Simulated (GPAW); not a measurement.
Entries from a set of simulations; values are calculated unless marked as measured.

```
STM contrast on Al2O2 monolayer
1.0
     2.94816    0.00000    0.00000
    -1.47408    2.55318    0.00000
     0.00000    0.00000   21.98670
O Al
2 2
Direct
  0.33333 0.66667 0.40934
  0.33333 0.66667 0.59066
  0.00000 0.00000 0.44030
  0.00000 0.00000 0.55970
# method: GPAW, PAW setups; slab in vacuum (and 1 further level or step)
# program: GPAW 26.7.0
# settings of one run: mode pw, cutoff 500 eV, PBE, k mesh (12, 12), fermi-dirac smearing, smearing width 0.05 eV, nbands 200, dipole on, probe 6.8 Å, height 3.5 Å, vac 9 Å, STM (-2, -1, 1.5) V
# cost: 3 runs, 4.2 min in all on 1 thread of AMD EPYC 9B14 (Zen 4), shared host (the runs of this entry)
# notes: The levels nearest the Fermi level on the mesh lie 1.24 eV apart, so the slab is gapped there: the smearing puts the Fermi level inside the gap, and from either face the ionisation energy is the work function plus 0.61 eV. Both are Kohn-Sham levels on the mesh, and semilocal gaps are too small, so the affinity tends to come out too large and the ionisation energy too small. The images are of Tersoff-Hamann type: an s-wave tip, no tip-sample forces, heights closer than in a microscope. The layer’s cell and atoms come from the relaxation; spin-orbit coupling and temperature are left out.
# work function, upper and lower face (Fermi level placed in the gap by the smearing): 4.429 and 4.437 eV
# ionisation energy from the upper face (highest filled level on the mesh): 5.04 eV
# electron affinity from the upper face (lowest empty Kohn-Sham level on the mesh): 3.80 eV
# dipole along the normal: 3.2e-4 e Å
# corrugation at -2 V: 0.361 Å
# corrugation at -1 V: 0.422 Å as printed, 0.29 Å or less without short-wave noise
# corrugation at 1.5 V: 0.0448 Å
```

[Logs are printed without paths, hosts, clocks, repeated set-up lines and the standing remarks that a program may print on its own settings, such as how far it seeks lower states.]

[Hosts, paths, dates, database ids (printed as entryN), source tags and the programs' standing remarks are cut or masked in the printed files.]
